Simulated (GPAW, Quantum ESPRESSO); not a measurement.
# Core-hole calculation of the B K edge in MgB2 (P6/mmm), part 2 of 5

Do two independent programs agree on the B K edge of MgB2 (P6/mmm)? The same cell and functional are run with XSpectra and with GPAW.

Quantum ESPRESSO 7.5 and GPAW 26.7.0; core-hole supercells, plane-wave PAW PBE.

So far. Step 2 (Ground state of the crystal (Quantum ESPRESSO)): The mesh shows no gap, so the system is treated as a metal and the core electron is put at the Fermi level (neutral cell). Step 3 (Spectrum without a core hole, B atom 2 (Quantum …): Main maxima below 24 eV (height): 0.4 eV (0.42), 8.6 eV (1.06), 10.8 eV (1.25), 13.2 eV (1.46), 16.7 eV (2.04), 17.8 eV (1.88) and 22.2 eV (1.15). A K edge sees empty p states on the absorber.

### 5. Reference energy of the supercell (Quantum ESPRESSO)

Level of this step: plane-wave PAW DFT, PBE, scalar-relativistic, self-consistent field (Quantum ESPRESSO).

The photon energy needs a difference of total energies, so the cell and mesh of the coming hole run are first run without a hole.

File scf.in:

```
&control
   calculation='scf', prefix='x', pseudo_dir='../pp', outdir='tmp', tprnfor=.true.
/
&system
   ibrav=0, nat=18, ntyp=2, nbnd=59
   ecutwfc=58, ecutrho=430
   occupations='smearing', smearing='mv', degauss=0.015
/
&electrons
   conv_thr=1.8e-07, electron_maxstep=120
   mixing_beta=0.5
/
ATOMIC_SPECIES
Mg 1.0 Mg.pbe-spnl-kjpaw.UPF
B 1.0 B.pbe-n-kjpaw.UPF
CELL_PARAMETERS angstrom
  4.62750000 2.67168837 0.00000000
  4.62750000 -2.67168837 0.00000000
  0.00000000 0.00000000 -7.04600000
ATOMIC_POSITIONS crystal
Mg   0.00000000 0.00000000 0.00000000
Mg   0.00000000 0.00000000 0.50000000
Mg   0.33333333 0.33333333 0.00000000
Mg   0.33333333 0.33333333 0.50000000
Mg   0.66666667 0.66666667 0.00000000
Mg   0.66666667 0.66666667 0.50000000
B    0.33333333 0.00000000 0.75000000
B    0.33333333 0.00000000 0.25000000
B    0.66666667 0.33333333 0.75000000
B    0.66666667 0.33333333 0.25000000
B    0.00000000 0.66666667 0.75000000
B    0.00000000 0.66666667 0.25000000
B    0.33333333 0.66666667 0.75000000
B    0.33333333 0.66666667 0.25000000
B    0.66666667 0.00000000 0.75000000
B    0.66666667 0.00000000 0.25000000
B    0.00000000 0.33333333 0.75000000
B    0.00000000 0.33333333 0.25000000
K_POINTS automatic
6 6 4 0 0 0
```

The run is started by

```
OMP_NUM_THREADS=1 mpirun --oversubscribe --bind-to none -np 4 pw.x -nk 4 -in scf.in > scf.out
```

What it wrote:

```text
     [... banner and references ...]
[banner, memory and clock lines left out]
Found identity + (  0.0000  0.0000 -0.5000) symmetry
     This is a supercell, fractional translations are disabled
     using ibrav=0 with symmetry is DISCOURAGED, use correct ibrav instead

     G-vector sticks info

     bravais-lattice index     =            0
     lattice parameter (alat)  =      10.0975  a.u.
     unit-cell volume          =    1175.7134 (a.u.)^3
[...]
atom    3 type  1   force =     0.00000000   -0.00000000    0.00000000
[...]
atom   17 type  2   force =     0.00000001   -0.00000001    0.00000166
     atom   18 type  2   force =     0.00000001   -0.00000001   -0.00000166

     Total force =     0.000006     Total SCF correction =     0.000063
     SCF correction compared to forces is large: reduce conv_thr to get better values

     XML data file, charge density, pseudopotentials, collected wavefunctions
[key lines of the parts left out:]
!    total energy              =    -986.05457473 Ry
the Fermi energy is     8.9768 ev
convergence has been achieved in   9 iterations
```

Elapsed: 54 s, on 4 MPI ranks of Intel Xeon 6975P-C (Granite Rapids), shared host; peak memory 0.25 GiB; 3.6 min of CPU time.

Reference energy: -40824.540 eV with the cores included.

### 6. The atom with a core hole (Quantum ESPRESSO)

The frozen core must hold the hole, so the absorber gets a data set of its own.

File B.pbe-n-kjpaw-1sch.ld1.in:

```
&input
   title='B', zed=5., rel=1, iswitch=3, dft='PBE',
   config='1s1 2s2 2p1'
/
&inputp
   file_pseudopw='B.pbe-n-kjpaw-1sch.UPF', author='',
   lpaw=.true.,
   pseudotype=3,
   lloc=-1,
   rcloc=1.2,
   which_augfun='PSQ',
   rmatch_augfun_nc=.true.,
   nlcc=.true.,
   new_core_ps=.true.,
   rcore=0.9,
   tm=.true.,
   zval=4,
   lgipaw_reconstruction=.true., use_paw_as_gipaw=.true.
/
4
2S  1  0  2.00  0.00  1.00  1.20  0.0
2S  1  0  0.00  3.00  1.00  1.20  0.0
2P  2  1  1.00  0.00  1.00  1.40  0.0
2P  2  1  0.00  1.50  1.00  1.40  0.0
```

The run is started by

```
ld1.x < B.pbe-n-kjpaw-1sch.ld1.in > B.pbe-n-kjpaw-1sch.ld1.out
```

What it wrote:

```text
     [... banner and references ...]
PAW data will be used for GIPAW calculation
     --------------------------- All-electron run ----------------------------

     B
     scalar relativistic calculation

     atomic number is  5.00
     dft =PBE   lsd =0 sic =0 latt =0  beta=0.20 tr2=1.0E-14
     Exchange-correlation= PBE
                           (   1   4   3   4   0   0   0)
     mesh =1059 r(mesh) = 101.04461 a.u. xmin = -7.00 dx = 0.01250
     1 Ry =  13.60569312 eV, c = 137.03599908

     n l     nl                  e(Ry)          e(Ha)          e(eV)
     1 0     1S 1( 1.00)       -17.2398        -8.6199      -234.5589
     2 0     2S 1( 2.00)        -1.7450        -0.8725       -23.7422
     2 1     2P 1( 1.00)        -1.2992        -0.6496       -17.6766

     final scf error:  9.9E-15 reached in  22 iterations

     Etot =     -33.986705 Ry,     -16.993352 Ha,    -462.412672 eV

     Ekin =      33.847929 Ry,      16.923964 Ha,     460.524532 eV
     Encl =     -76.249618 Ry,     -38.124809 Ha,   -1037.428905 eV
     Eh   =      13.307689 Ry,       6.653844 Ha,     181.060327 eV
     Exc  =      -4.892704 Ry,      -2.446352 Ha,     -66.568626 eV

     normalization and overlap integrals

     s(1S/1S) =  1.000000  <r> =   0.3092  <r2> =    0.1288  r(max) =   0.2025
     s(1S/2S) = -0.000101
     s(2S/2S) =  1.000000  <r> =   1.5671  <r2> =    2.9165  r(max) =   1.2720
     s(2P/2P) =  1.000000  <r> =   1.4985  <r2> =    2.7995  r(max) =   1.1225

     ------------------------ End of All-electron run ------------------------

     --------------------- Generating PAW atomic setup --------------------

      Generating local potential from pseudized AE potential:
      Matching radius rcloc =   1.2000

[...]
(   1   4   3   4   0   0   0)
     mesh =1059 r(mesh) = 101.04461 a.u. xmin = -7.00 dx = 0.01250
     1 Ry =  13.60569312 eV, c = 137.03599908

     n l     nl                  e(Ry)          e(Ha)          e(eV)
[...]
final scf error:  9.9E-15 reached in  22 iterations

     Etot =     -33.986705 Ry,     -16.993352 Ha,    -462.412672 eV

     Ekin =      33.847929 Ry,      16.923964 Ha,     460.524532 eV
     Encl =     -76.249618 Ry,     -38.124809 Ha,   -1037.428905 eV
     Eh   =      13.307689 Ry,       6.653844 Ha,     181.060327 eV
     Exc  =      -4.892704 Ry,      -2.446352 Ha,     -66.568626 eV

     normalization and overlap integrals

     s(1S/1S) =  1.000000  <r> =   0.3092  <r2> =    0.1288  r(max) =   0.2025
     s(1S/2S) = -0.000101
     s(2S/2S) =  1.000000  <r> =   1.5671  <r2> =    2.9165  r(max) =   1.2720
     s(2P/2P) =  1.000000  <r> =   1.4985  <r2> =    2.7995  r(max) =   1.1225

     ------------------------ End of All-electron run ------------------------

     ---------------------- Testing the pseudopotential ----------------------

     B
     scalar relativistic calculation

     atomic number is  5.00   valence charge is  4.00
     dft = SLA  PW   PBX  PBC   lsd =0 sic =0 latt =0  beta=0.20 tr2=1.0E-14
     mesh =1059 r(mesh) = 101.04461 xmin = -7.00 dx = 0.01250

     n l     nl             e AE (Ry)        e PS (Ry)    De AE-PS (Ry)
     1 0     2S   1( 2.00)       -1.74502       -1.74503        0.00001
     2 1     2P   1( 1.00)       -1.29921       -1.29921        0.00001

     eps = 5.7E-15  iter =  3

     Etot =     -33.986705 Ry,     -16.993352 Ha,    -462.412672 eV
     Etotps =   -12.040305 Ry,      -6.020152 Ha,    -163.816689 eV

     Ekin =       9.819446 Ry,       4.909723 Ha,     133.600368 eV
     Encl =     -22.258225 Ry,     -11.129113 Ha,    -302.838585 eV
     Ehrt =       5.291177 Ry,       2.645588 Ha,      71.990126 eV
     Ecxc =      -4.892702 Ry,      -2.446351 Ha,     -66.568599 eV
     (Ecc =      -0.191856 Ry,      -0.095928 Ha,      -2.610328 eV)

     ---------------------- End of pseudopotential test ----------------------
```

Wall time 0.83 s (1 MPI rank); peak memory 0.12 GiB.

### 7. Supercell with XCH, B atom 2 (Quantum ESPRESSO)

The holes are 5.3 Å apart. The excited electron is kept in the cell, where it fills the lowest empty states and screens the hole.

Changes to scf.in since step 5:

```diff
@@ -4,3 +4,3 @@
 &system
-   ibrav=0, nat=18, ntyp=2, nbnd=59
+   ibrav=0, nat=18, ntyp=3, nbnd=60
    ecutwfc=58, ecutrho=430
@@ -14,2 +14,3 @@
 Mg 1.0 Mg.pbe-spnl-kjpaw.UPF
+B0 1.0 B.pbe-n-kjpaw-1sch.UPF
 B 1.0 B.pbe-n-kjpaw.UPF
@@ -26,3 +27,3 @@
 Mg   0.66666667 0.66666667 0.50000000
-B    0.33333333 0.00000000 0.75000000
+B0   0.33333333 0.00000000 0.75000000
 B    0.33333333 0.00000000 0.25000000
```

The run is started by

```
OMP_NUM_THREADS=1 mpirun --oversubscribe --bind-to none -np 4 pw.x -nk 4 -in scf.in > scf.out
```

What it wrote:

```text
     [... banner and references ...]
[banner, memory and clock lines left out]
using ibrav=0 with symmetry is DISCOURAGED, use correct ibrav instead

     G-vector sticks info

     bravais-lattice index     =            0
     lattice parameter (alat)  =      10.0975  a.u.
     unit-cell volume          =    1175.7134 (a.u.)^3
     number of atoms/cell      =           18
     number of atomic types    =            3
     number of electrons       =        97.00
     number of Kohn-Sham states=           60
     kinetic-energy cutoff     =      58.0000  Ry
     charge density cutoff     =     430.0000  Ry
     scf convergence threshold =      1.8E-07
     mixing beta               =       0.5000
     number of iterations used =            8  plain     mixing
     Exchange-correlation= SLA  PW   PBX  PBC
                           (   1   4   3   4   0   0   0)

     celldm(1)=  10.097519  celldm(2)=   0.000000  celldm(3)=   0.000000
     celldm(4)=   0.000000  celldm(5)=   0.000000  celldm(6)=   0.000000

     crystal axes: (cart. coord. in units of alat)
               a(1) = (   0.866025   0.500000   0.000000 )
               a(2) = (   0.866025  -0.500000   0.000000 )
               a(3) = (   0.000000   0.000000  -1.318642 )

     reciprocal axes: (cart. coord. in units 2 pi/alat)
               b(1) = (  0.577350  1.000000  0.000000 )
               b(2) = (  0.577350 -1.000000  0.000000 )
               b(3) = (  0.000000  0.000000 -0.758356 )

     PseudoPot. #1 for Mg:     Pseudo is Projector augmented-wave + core cor, Zval = 10.0

     ../pp/B.pbe-n-kjpaw-1sch.UPF
     Pseudo is Projector augmented-wave + core cor, Zval =  4.0
[...]
k = 0.0000 0.0000 0.0000 (  8781 PWs)   bands (ev):

   -66.1666 -66.1664 -66.1629 -66.1629 -66.1626 -66.1626 -32.9308 -32.9298
   -32.9291 -32.9291 -32.9283 -32.9283 -32.9274 -32.9266 -32.9024 -32.9024
   -32.9015 -32.9015 -32.9014 -32.8941 -32.8934 -32.8934 -32.8873 -32.8873
    -3.6927  -2.3274   0.7217   1.5221   1.5221   1.5445   1.8137   2.3858
     2.4706   2.4706   2.7011   3.0231   3.0231   3.7660   3.7660   5.7471
     6.6662   7.0295   7.0295   7.0992   8.8034   8.8034   9.6909   9.6909
    10.0317  10.6450  10.8086  10.8086  10.8987  12.6296  12.6296  14.6508
    14.6509  15.1398  15.2446  15.2730

     [... bands of 20 further k-points ...]

     the Fermi energy is     9.0763 ev

!    total energy              =    -988.23411230 Ry
     total all-electron energy =     -2986.434944 Ry
     estimated scf accuracy    <       0.00000006 Ry
     smearing contrib. (-TS)   =      -0.00001468 Ry
     internal energy E=F+TS    =    -988.23409762 Ry

     The total energy is F=E-TS. E is the sum of the following terms:
     one-electron contribution =    -538.59787355 Ry
     hartree contribution      =     290.97195028 Ry
     xc contribution           =    -141.89253135 Ry
     ewald contribution        =    -449.15479146 Ry
     one-center paw contrib.   =    -149.56085153 Ry

     convergence has been achieved in  10 iterations

     negative rho (up, down):  5.749E-03 0.000E+00

     Forces acting on atoms (cartesian axes, Ry/au):

     atom    1 type  1   force =     0.00131050    0.00075662   -0.00296044
     atom    2 type  1   force =     0.00131050    0.00075662    0.00296044
     atom    3 type  1   force =    -0.00131050    0.00075662   -0.00296044
[...]
atom   17 type  3   force =     0.00000000    0.03957909    0.00000000
     atom   18 type  3   force =    -0.00000000    0.00040204    0.00000000

     Total force =     0.069039     Total SCF correction =     0.000917

     XML data file, charge density, pseudopotentials, collected wavefunctions
```

Elapsed: 74 s, on 4 MPI ranks; peak memory 0.25 GiB.

Energy with the hole: -40632.517 eV, cores included.

(Continued in part 3 of 5.)

[Banner, clock and machine lines of the logs are left out without a mark of their own.]

[Logs are printed without paths, hosts, clocks, repeated set-up lines and the standing remarks that a program may print on its own settings, such as how far it seeks lower states.]

[Hosts, paths, dates, database ids (printed as entryN), source tags and the programs' standing remarks are cut or masked in the printed files.]

[Lists of maxima count a maximum above −3 eV only where it reaches 4 % of the highest in the window and stands out from its surroundings by 2 % of it (1.5 % where it reaches 55 %); shoulders and weaker maxima are passed over, and of the rest the first, up to two pre-edge ones and the few strongest are named.]
